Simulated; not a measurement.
**armchair SiC nanoribbon (N = 9, H edges): bands under strain**

Aim: is the armchair SiC nanoribbon (N = 9, H edges) a metal or a semiconductor?

Program: an electronic-structure code. Level of theory: DFT PBE, plane waves, PAW; relaxation of a wire's period, in the first sound run; inputs show where later runs differ. Results are calculated unless marked as measured.

Report form: the programs' logs are mostly left out.

## Step 1: Starting point

The cell holds 22 atoms: 9 Si, 9 C and 4 H. Cell: a = 21.861 Å, b = 7.000 Å, c = 5.370 Å, α = 90.0°, β = 90.0°, γ = 90.0°. Vacuum lies along a and b. The structure's axis is c.

## Step 2: The relaxed wire

Band widths follow the bond lengths, so the wire is relaxed first. The atoms and the third cell vector are free; the box across stays fixed as vacuum. A Fermi-Dirac smearing is set since the result may be a metal. The pressure printed is a third of the stress's trace over the whole box, vacuum included; only the stress along the axis is relaxed.

Input file input.yaml:

```yaml
crystal:
  lattice:
    - [21.861, 0.0, 0.0]
    - [0.0, 7.0, 0.0]
    - [0.0, 0.0, 5.37]
  atoms:
    - { symbol: Si, position: [0.216355888, 0.5, 0.0] }
    - { symbol: Si, position: [0.358177898, 0.5, 0.0] }
    - { symbol: Si, position: [0.499999907, 0.5, 0.0] }
    - { symbol: Si, position: [0.641821916, 0.5, 0.0] }
    - { symbol: Si, position: [0.783643926, 0.5, 0.0] }
    - { symbol: C, position: [0.216355888, 0.5, 0.333333333] }
    - { symbol: C, position: [0.358177898, 0.5, 0.333333333] }
    - { symbol: C, position: [0.499999907, 0.5, 0.333333333] }
    - { symbol: C, position: [0.641821916, 0.5, 0.333333333] }
    - { symbol: C, position: [0.783643926, 0.5, 0.333333333] }
    - { symbol: H, position: [0.173967746, 0.5, 0.432960894] }
    - { symbol: H, position: [0.826032068, 0.5, 0.432960894] }
    - { symbol: Si, position: [0.287266893, 0.5, 0.5] }
    - { symbol: Si, position: [0.429088902, 0.5, 0.5] }
    - { symbol: Si, position: [0.570910912, 0.5, 0.5] }
    - { symbol: Si, position: [0.712732921, 0.5, 0.5] }
    - { symbol: C, position: [0.287266893, 0.5, 0.833333333] }
    - { symbol: C, position: [0.429088902, 0.5, 0.833333333] }
    - { symbol: C, position: [0.570910912, 0.5, 0.833333333] }
    - { symbol: C, position: [0.712732921, 0.5, 0.833333333] }
    - { symbol: H, position: [0.160102466, 0.5, 0.867783985] }
    - { symbol: H, position: [0.839897348, 0.5, 0.867783985] }
kpoints:
  mp_grid: { grid: [1, 1, 15] }
scf:
  occupations: { method: fermi_dirac, width: 0.05 }
hamiltonian:
  xc: pbe
relax:
  cell: { fix: [a, b, alpha, beta, gamma] }
  max_steps: 45
  f_tol: 0.03
```

Command:

```console
$ dft run input.yaml --threads 4 --pin off --max-ram 16384MiB --backend cpu --events-out ev --progress --plain --runs-dir out
```

Elapsed: 41 s, on 4 threads of Intel Xeon Platinum 8375C at 2.90GHz (Ice Lake), shared host; peak memory 1.4 GiB; 2.5 min of CPU time.

Relaxation path:

| step | energy less that of the first step (eV) | largest force component (eV/Å) | pressure (GPa) | volume (Å³) |
| --- | --- | --- | --- | --- |
| 1 | 0.0000 | 1.8911 | 0.05 | 821.75 |
| 2 | -0.1712 | 0.7779 | 0.03 | 823.44 |
| 3 | -0.2035 | 0.0623 | 0.14 | 823.40 |
| 4 | -0.2037 | 0.0279 | 0.11 | 823.55 |
| 5* | -0.2046 | 0.0278 | 0.11 | 823.55 |

Relaxation steps marked * repeat the geometry before them on a plane-wave basis chosen anew for their cell, so energy and pressure can jump there.

Forces are held to the 4 operations that the run works with; a distortion that breaks them can't arise in this run.

| cell as run | before | after | change |
| --- | --- | --- | --- |
| c (Å) | 5.370 | 5.382 | +0.2 % |

The atoms that moved most (Å, along periodic axes as changes of fractional coordinates times the final cell, across vacuum about the mean position):

```csv
atom,dx,dy,dz,length
Si5,-0.063,0.000,0.041,0.075
Si1,0.063,0.000,0.041,0.075
H11,-0.009,0.000,-0.029,0.031
H12,0.009,0.000,-0.029,0.031
C6,0.025,0.000,-0.010,0.027
C10,-0.025,0.000,-0.010,0.027
C20,-0.019,0.000,-0.003,0.019
C17,0.019,0.000,-0.003,0.019
```

The relaxed structure:

```cif
data_structure
_symmetry_space_group_name_H-M 'P 1'
_symmetry_Int_Tables_number 1
_cell_length_a 21.8610
_cell_length_b 7.0000
_cell_length_c 5.3817
_cell_angle_alpha 90.000
_cell_angle_beta 90.000
_cell_angle_gamma 90.000
_cell_volume 823.55
loop_
_atom_site_label
_atom_site_type_symbol
_atom_site_fract_x
_atom_site_fract_y
_atom_site_fract_z
_atom_site_occupancy
Si1 Si 0.21925 0.50000 0.00757 1
Si2 Si 0.35883 0.50000 0.00049 1
Si3 Si 0.50000 0.50000 0.99968 1
Si4 Si 0.64117 0.50000 0.00049 1
Si5 Si 0.78075 0.50000 0.00757 1
C6 C 0.21749 0.50000 0.33154 1
C7 C 0.35829 0.50000 0.33304 1
C8 C 0.50000 0.50000 0.33260 1
C9 C 0.64171 0.50000 0.33304 1
C10 C 0.78251 0.50000 0.33154 1
H11 H 0.17355 0.50000 0.42749 1
H12 H 0.82645 0.50000 0.42749 1
Si13 Si 0.28730 0.50000 0.49986 1
Si14 Si 0.42920 0.50000 0.49974 1
Si15 Si 0.57080 0.50000 0.49974 1
Si16 Si 0.71270 0.50000 0.49986 1
C17 C 0.28812 0.50000 0.83281 1
C18 C 0.42937 0.50000 0.83244 1
C19 C 0.57063 0.50000 0.83244 1
C20 C 0.71188 0.50000 0.83281 1
H21 H 0.15997 0.50000 0.86962 1
H22 H 0.84003 0.50000 0.86962 1
```

This step gave:

* cell length along the wire: 5.382 Å

The cell's length comes to 5.382 Å with spin left out.

## Step 3: The wire at its relaxed period

This step: DFT PBE, plane waves, PAW; bands of a perfect wire.

At the relaxed period the bands are computed along the axis; those that cross an energy going forward count the channels that a perfect wire would open there.

Input file input.yaml:

```yaml
crystal:
  lattice:
    - [21.861, 0.0, 0.0]
    - [0.0, 7.0, 0.0]
    - [0.0, 0.0, 5.3817211531]
  atoms:
    - { symbol: Si, position: [0.219247139, 0.5, 0.007568053] }
    - { symbol: Si, position: [0.358829244, 0.5, 0.000492899] }
    - { symbol: Si, position: [0.499999907, 0.5, 0.999678074] }
    - { symbol: Si, position: [0.64117057, 0.5, 0.000492899] }
    - { symbol: Si, position: [0.780752675, 0.5, 0.007568053] }
    - { symbol: C, position: [0.217487333, 0.5, 0.331541533] }
    - { symbol: C, position: [0.358285592, 0.5, 0.333037043] }
    - { symbol: C, position: [0.499999907, 0.5, 0.332604259] }
    - { symbol: C, position: [0.641714222, 0.5, 0.333037043] }
    - { symbol: C, position: [0.782512481, 0.5, 0.331541533] }
    - { symbol: H, position: [0.173553283, 0.5, 0.4274896] }
    - { symbol: H, position: [0.826446531, 0.5, 0.4274896] }
    - { symbol: Si, position: [0.28730451, 0.5, 0.499861357] }
    - { symbol: Si, position: [0.429197417, 0.5, 0.499740965] }
    - { symbol: Si, position: [0.570802397, 0.5, 0.499740965] }
    - { symbol: Si, position: [0.712695304, 0.5, 0.499861357] }
    - { symbol: C, position: [0.288115947, 0.5, 0.832811112] }
    - { symbol: C, position: [0.429370439, 0.5, 0.832439497] }
    - { symbol: C, position: [0.570629375, 0.5, 0.832439497] }
    - { symbol: C, position: [0.711883867, 0.5, 0.832811112] }
    - { symbol: H, position: [0.15997437, 0.5, 0.869621652] }
    - { symbol: H, position: [0.840025444, 0.5, 0.869621652] }
kpoints:
  mp_grid: { grid: [1, 1, 15] }
  band_path: { path: ["Γ", Z], npoints: 90 }
scf:
  occupations: { method: fermi_dirac, width: 0.05 }
hamiltonian:
  xc: pbe
output:
  dos: { e_range: [-5, 4] }
  write_potential: true
  write_density: true
  volumetric_format: npy
```

The job ended after 67 s (4 threads; peak memory 2.9 GiB).

This step gave:

```
band gap : 2.377 eV
```

Electronic bands along the path, in eV, zero at the Fermi level:

```
  point  band 35  band 36  band 37  band 38  band 39  band 40  band 41  band 42
      Γ    -1.80    -1.52    -1.28    -1.18     1.20     1.26     1.37     1.46
halfway    -2.29    -1.98    -1.80    -1.55     1.35     1.62     1.90     2.02
      Z    -2.77    -2.28    -2.11    -1.83     1.32     1.67     1.96     2.67
```

The gap is 2.38 eV, with spin left out.

On this path the gap is direct, 2.38 eV, with the valence top at Γ and the conduction bottom at Γ.

## Step 4: Strain along the wire, period over the relaxed period 0.96, k-mesh 1×1×12

This step: DFT PBE, plane waves, PAW; relaxation at a fixed period.

The period is set to 0.96 times the relaxed one and the atoms relax within it: strain changes bond lengths and angles, which shifts the bands against each other. Against the first PBE run of this kind, the mesh along the wire has 12 points against 15.

The cell differs from the one that the last finished run ended in (c 5.382 → 5.166 Å).

Changes to input.yaml since step 3:

```diff
@@ -4,3 +4,3 @@
     - [0.0, 7.0, 0.0]
-    - [0.0, 0.0, 5.3817211531]
+    - [0.0, 0.0, 5.166452307]
   atoms:
@@ -29,3 +29,3 @@
 kpoints:
-  mp_grid: { grid: [1, 1, 15] }
+  mp_grid: { grid: [1, 1, 12] }
   band_path: { path: ["Γ", Z], npoints: 90 }
@@ -35,6 +35,6 @@
   xc: pbe
+relax:
+  max_steps: 40
+  f_tol: 0.02
 output:
-  dos: { e_range: [-5, 4] }
-  write_potential: true
-  write_density: true
-  volumetric_format: npy
+  stress: true
```

Run time: 84 s. Hardware: 4 threads; peak memory 2.9 GiB.

The steps of the relaxation:

```csv
step,energy less that of the first step (eV),largest force component (eV/Å)
1,0.0000,1.5616
2,-0.2020,0.7961
3,-0.2851,0.1202
4,-0.2864,0.0623
5,-0.2866,0.0045
```

The run keeps the 4 symmetry operations that it works with, so distortions that break them were not tested.

The atoms that moved most (Å):

```csv
atom,dx,dy,dz,length
H11,-0.075,0.000,0.093,0.119
H12,0.075,0.000,0.093,0.119
H22,0.072,0.000,-0.093,0.118
H21,-0.072,0.000,-0.093,0.118
C10,0.105,0.000,0.024,0.108
C6,-0.105,0.000,0.024,0.108
Si5,0.099,0.000,-0.028,0.103
Si1,-0.099,0.000,-0.028,0.103
```

Final coordinates:

```xyz
22
Lattice="21.8610 0.0000 0.0000 0.0000 7.0000 0.0000 0.0000 0.0000 5.1665" Properties=species:S:1:pos:R:3
Si    4.6940    3.5000    0.0116
Si    7.8016    3.5000   -0.0142
Si   10.9305    3.5000    5.1495
Si   14.0594    3.5000   -0.0142
Si   17.1670    3.5000    0.0116
C     4.6491    3.5000    1.7369
C     7.7893    3.5000    1.7384
C    10.9305    3.5000    1.7364
C    14.0717    3.5000    1.7384
C    17.2119    3.5000    1.7369
H     3.7193    3.5000    2.3014
H    18.1417    3.5000    2.3014
Si    6.2149    3.5000    2.5631
Si    9.3611    3.5000    2.5662
Si   12.4999    3.5000    2.5662
Si   15.6461    3.5000    2.5631
C     6.2348    3.5000    4.3217
C     9.3656    3.5000    4.3186
C    12.4954    3.5000    4.3186
C    15.6262    3.5000    4.3217
H     3.4250    3.5000    4.3995
H    18.4360    3.5000    4.3995
```

Numbers from this step:

- band gap: 2.375 eV

The electronic bands at the labelled points (eV, zero at the Fermi level):

| point | band 35 | band 36 | band 37 | band 38 | band 39 | band 40 | band 41 | band 42 |
| --- | --- | --- | --- | --- | --- | --- | --- | --- |
| Γ | -1.69 | -1.47 | -1.36 | -1.17 | 1.29 | 1.36 | 1.62 | 1.63 |
| halfway | -2.27 | -2.12 | -1.83 | -1.64 | 1.30 | 1.58 | 1.90 | 1.99 |
| Z | -2.86 | -2.39 | -2.22 | -1.96 | 1.21 | 1.56 | 1.86 | 2.61 |

The gap is 2.38 eV, against 2.38 eV under PBE at the relaxed period.

## Step 5: Strain along the wire, period over the relaxed period 0.98, k-mesh 1×1×12

The period is set to 0.98 times the relaxed one and the atoms relax within it: strain changes bond lengths and angles, which shifts the bands against each other. Against the first PBE run of this kind, the mesh along the wire has 12 points against 15.

The cell differs from the one that the last finished run ended in (c 5.166 → 5.274 Å).

Changes to input.yaml since step 4:

```diff
@@ -4,3 +4,3 @@
     - [0.0, 7.0, 0.0]
-    - [0.0, 0.0, 5.166452307]
+    - [0.0, 0.0, 5.27408673]
   atoms:
```

Wall time 83 s (4 threads); peak memory 2.9 GiB; 5.4 min of CPU time.

Relaxation path:

```csv
step,energy less that of the first step (eV),largest force component (eV/Å)
1,0.0000,0.6897
2,-0.0456,0.3554
3,-0.0630,0.0520
4,-0.0632,0.0201
5,-0.0633,0.0023
```

Forces are held to the 4 operations that the run works with; a distortion that breaks them can't arise in this run.

The atoms that moved most (Å):

```
atom      dx     dy      dz  length
 H12   0.036  0.000   0.048   0.060
 H11  -0.036  0.000   0.048   0.060
 H22   0.030  0.000  -0.051   0.059
 H21  -0.030  0.000  -0.051   0.059
 C10   0.051  0.000   0.012   0.053
  C6  -0.051  0.000   0.012   0.053
 Si1  -0.047  0.000  -0.013   0.049
 Si5   0.047  0.000  -0.013   0.049
```

Final coordinates:

```cif
data_structure
_symmetry_space_group_name_H-M 'P 1'
_symmetry_Int_Tables_number 1
_cell_length_a 21.8610
_cell_length_b 7.0000
_cell_length_c 5.2741
_cell_angle_alpha 90.000
_cell_angle_beta 90.000
_cell_angle_gamma 90.000
_cell_volume 807.08
loop_
_atom_site_label
_atom_site_type_symbol
_atom_site_fract_x
_atom_site_fract_y
_atom_site_fract_z
_atom_site_occupancy
Si1 Si 0.21711 0.50000 0.00504 1
Si2 Si 0.35792 0.50000 0.99907 1
Si3 Si 0.50000 0.50000 0.99838 1
Si4 Si 0.64208 0.50000 0.99907 1
Si5 Si 0.78289 0.50000 0.00504 1
C6 C 0.21513 0.50000 0.33386 1
C7 C 0.35734 0.50000 0.33467 1
C8 C 0.50000 0.50000 0.33425 1
C9 C 0.64266 0.50000 0.33467 1
C10 C 0.78487 0.50000 0.33386 1
H11 H 0.17191 0.50000 0.43657 1
H12 H 0.82809 0.50000 0.43657 1
Si13 Si 0.28586 0.50000 0.49817 1
Si14 Si 0.42873 0.50000 0.49841 1
Si15 Si 0.57127 0.50000 0.49841 1
Si16 Si 0.71414 0.50000 0.49817 1
C17 C 0.28677 0.50000 0.83456 1
C18 C 0.42893 0.50000 0.83406 1
C19 C 0.57107 0.50000 0.83406 1
C20 C 0.71323 0.50000 0.83456 1
H21 H 0.15859 0.50000 0.86002 1
H22 H 0.84141 0.50000 0.86002 1
```

The gap is 2.42 eV, against 2.38 eV under PBE at the relaxed period.

## Step 6: Strain along the wire, period over the relaxed period 1.02, k-mesh 1×1×11

The period is set to 1.02 times the relaxed one and the atoms relax within it: strain changes bond lengths and angles, which shifts the bands against each other. Against the first PBE run of this kind, the mesh along the wire has 11 points against 15.

The cell differs from the one that the last finished run ended in (c 5.274 → 5.489 Å).

Changes to input.yaml since step 5:

```diff
@@ -4,3 +4,3 @@
     - [0.0, 7.0, 0.0]
-    - [0.0, 0.0, 5.27408673]
+    - [0.0, 0.0, 5.4893555761]
   atoms:
@@ -29,3 +29,3 @@
 kpoints:
-  mp_grid: { grid: [1, 1, 12] }
+  mp_grid: { grid: [1, 1, 11] }
   band_path: { path: ["Γ", Z], npoints: 90 }
```

Wall time 83 s (4 threads); peak memory 3 GiB; 5.4 min of CPU time.

Relaxation path:

```
step  energy less that of the first step (eV)  largest force component (eV/Å)
   1                                   0.0000                          0.5380
   2                                  -0.0385                          0.2813
   3                                  -0.0498                          0.0350
   4                                  -0.0500                          0.0233
   5                                  -0.0501                          0.0012
```

Forces are held to the 4 operations that the run works with; a distortion that breaks them can't arise in this run.

The atoms that moved most (Å):

```csv
atom,dx,dy,dz,length
H21,0.034,0.000,0.052,0.062
H22,-0.034,0.000,0.052,0.062
H12,-0.032,0.000,-0.047,0.057
H11,0.032,0.000,-0.047,0.057
Si1,0.045,0.000,0.015,0.048
Si5,-0.045,0.000,0.015,0.048
C6,0.046,0.000,-0.012,0.047
C10,-0.046,0.000,-0.012,0.047
```

Final coordinates:

```xyz
22
Lattice="21.8610 0.0000 0.0000 0.0000 7.0000 0.0000 0.0000 0.0000 5.4894" Properties=species:S:1:pos:R:3
Si    4.8384    3.5000    0.0562
Si    7.8620    3.5000    0.0083
Si   10.9305    3.5000    5.4925
Si   13.9990    3.5000    0.0083
Si   17.0226    3.5000    0.0562
C     4.8003    3.5000    1.8081
C     7.8500    3.5000    1.8204
C    10.9305    3.5000    1.8178
C    14.0110    3.5000    1.8204
C    17.0607    3.5000    1.8081
H     3.8256    3.5000    2.2998
H    18.0354    3.5000    2.2998
Si    6.3076    3.5000    2.7515
Si    9.3914    3.5000    2.7481
Si   12.4696    3.5000    2.7481
Si   15.5534    3.5000    2.7515
C     6.3240    3.5000    4.5631
C     9.3949    3.5000    4.5616
C    12.4661    3.5000    4.5616
C    15.5370    3.5000    4.5631
H     3.5310    3.5000    4.8255
H    18.3300    3.5000    4.8255
```

The gap is 2.33 eV, against 2.38 eV under PBE at the relaxed period.

## Step 7: Strain along the wire, period over the relaxed period 1.04, k-mesh 1×1×11

The period is set to 1.04 times the relaxed one and the atoms relax within it: strain changes bond lengths and angles, which shifts the bands against each other. Against the first PBE run of this kind, the mesh along the wire has 11 points against 15.

The cell differs from the one that the last finished run ended in (c 5.489 → 5.597 Å).

Changes to input.yaml since step 6:

```diff
@@ -4,3 +4,3 @@
     - [0.0, 7.0, 0.0]
-    - [0.0, 0.0, 5.4893555761]
+    - [0.0, 0.0, 5.5969899992]
   atoms:
```

The job ended after 79 s (4 threads; peak memory 3.1 GiB).

Relaxation path:

```
step  energy less that of the first step (eV)  largest force component (eV/Å)
   1                                   0.0000                          0.9414
   2                                  -0.1382                          0.4868
   3                                  -0.1745                          0.0769
   4                                  -0.1750                          0.0201
   5                                  -0.1751                          0.0132
```

The run keeps the 4 symmetry operations that it works with, so distortions that break them were not tested.

The atoms that moved most (Å):

```csv
atom,dx,dy,dz,length
H21,0.058,0.000,0.108,0.123
H22,-0.058,0.000,0.108,0.123
H12,-0.060,0.000,-0.096,0.113
H11,0.060,0.000,-0.096,0.113
C6,0.088,0.000,-0.024,0.091
C10,-0.088,0.000,-0.024,0.091
Si1,0.085,0.000,0.028,0.090
Si5,-0.085,0.000,0.028,0.090
```

The relaxed structure:

```cif
data_structure
_symmetry_space_group_name_H-M 'P 1'
_symmetry_Int_Tables_number 1
_cell_length_a 21.8610
_cell_length_b 7.0000
_cell_length_c 5.5970
_cell_angle_alpha 90.000
_cell_angle_beta 90.000
_cell_angle_gamma 90.000
_cell_volume 856.49
loop_
_atom_site_label
_atom_site_type_symbol
_atom_site_fract_x
_atom_site_fract_y
_atom_site_fract_z
_atom_site_occupancy
Si1 Si 0.22314 0.50000 0.01263 1
Si2 Si 0.36031 0.50000 0.00222 1
Si3 Si 0.50000 0.50000 0.00120 1
Si4 Si 0.63969 0.50000 0.00222 1
Si5 Si 0.77686 0.50000 0.01263 1
C6 C 0.22152 0.50000 0.32721 1
C7 C 0.35980 0.50000 0.33051 1
C8 C 0.50000 0.50000 0.32998 1
C9 C 0.64020 0.50000 0.33051 1
C10 C 0.77848 0.50000 0.32721 1
H11 H 0.17628 0.50000 0.41034 1
H12 H 0.82372 0.50000 0.41034 1
Si13 Si 0.28961 0.50000 0.50228 1
Si14 Si 0.42995 0.50000 0.50123 1
Si15 Si 0.57005 0.50000 0.50123 1
Si16 Si 0.71039 0.50000 0.50228 1
C17 C 0.29024 0.50000 0.82995 1
C18 C 0.43008 0.50000 0.82985 1
C19 C 0.56992 0.50000 0.82985 1
C20 C 0.70976 0.50000 0.82995 1
H21 H 0.16263 0.50000 0.88892 1
H22 H 0.83737 0.50000 0.88892 1
```

Electronic bands along the path, in eV, zero at the Fermi level:

```
  point  band 35  band 36  band 37  band 38  band 39  band 40  band 41  band 42
      Γ    -1.83    -1.54    -1.15    -1.14     1.12     1.17     1.21     1.36
halfway    -2.26    -1.84    -1.70    -1.43     1.40     1.67     1.89     2.04
      Z    -2.64    -2.13    -1.96    -1.67     1.44     1.78     2.07     2.32
```

The gap is 2.26 eV, against 2.38 eV under PBE at the relaxed period.

## Step 8: Strain along the wire, period over the relaxed period 1.06, k-mesh 1×1×11

The period is set to 1.06 times the relaxed one and the atoms relax within it: strain changes bond lengths and angles, which shifts the bands against each other. Against the first PBE run of this kind, the mesh along the wire has 11 points against 15.

The cell differs from the one that the last finished run ended in (c 5.597 → 5.705 Å).

Changes to input.yaml since step 7:

```diff
@@ -4,3 +4,3 @@
     - [0.0, 7.0, 0.0]
-    - [0.0, 0.0, 5.5969899992]
+    - [0.0, 0.0, 5.7046244223]
   atoms:
```

It took 73 s on 4 threads; peak memory 3.1 GiB.

The gap is 2.14 eV, against 2.38 eV under PBE at the relaxed period.

## Step 9: Side by side

Times are for 4 threads of Intel Xeon Platinum 8375C at 2.90GHz (Ice Lake), shared host. The runs compared:

```csv
no.,period over the relaxed period,k-mesh,free energy less the lowest (eV),pressure (GPa),band gap (eV),time,memory (GiB)
1,0.96,1×1×12,0.4098,1.886,2.375,84 s,2.9
2,0.98,1×1×12,0.003646,0.9852,2.422,83 s,2.9
3,1.02,1×1×11,0,-0.7192,2.329,83 s,3.0
4,1.04,1×1×11,0.3798,-1.511,2.262,79 s,3.1
5,1.06,1×1×11,0.9951,-2.249,2.138,73 s,3.1
```

## Step 10: Results

- cell length, PBE: 5.382 Å
- gap, PBE: 2.38 eV
- gap, period scaled by 0.96: 2.38 eV
- gap, period scaled by 0.98: 2.42 eV
- gap, period scaled by 1.02: 2.33 eV
- gap, period scaled by 1.04: 2.26 eV
- gap, period scaled by 1.06: 2.14 eV

What this shows: Under PBE the cell's length is 5.38 Å, and a gap of 2.38 eV makes it a semiconductor. Strain matters: under PBE the gap goes from 2.38 eV to 2.38 eV at 0.96 times the period, 2.42 eV at 0.98 times the period, 2.33 eV at 1.02 times the period, 2.26 eV at 1.04 times the period and 2.14 eV at 1.06 times the period.

[Logs are printed without paths, hosts, clocks, repeated set-up lines and the standing remarks that a program may print on its own settings, such as how far it seeks lower states.]

[Hosts, paths, dates, database ids (printed as entryN), source tags and the programs' standing remarks are cut or masked in the printed files.]
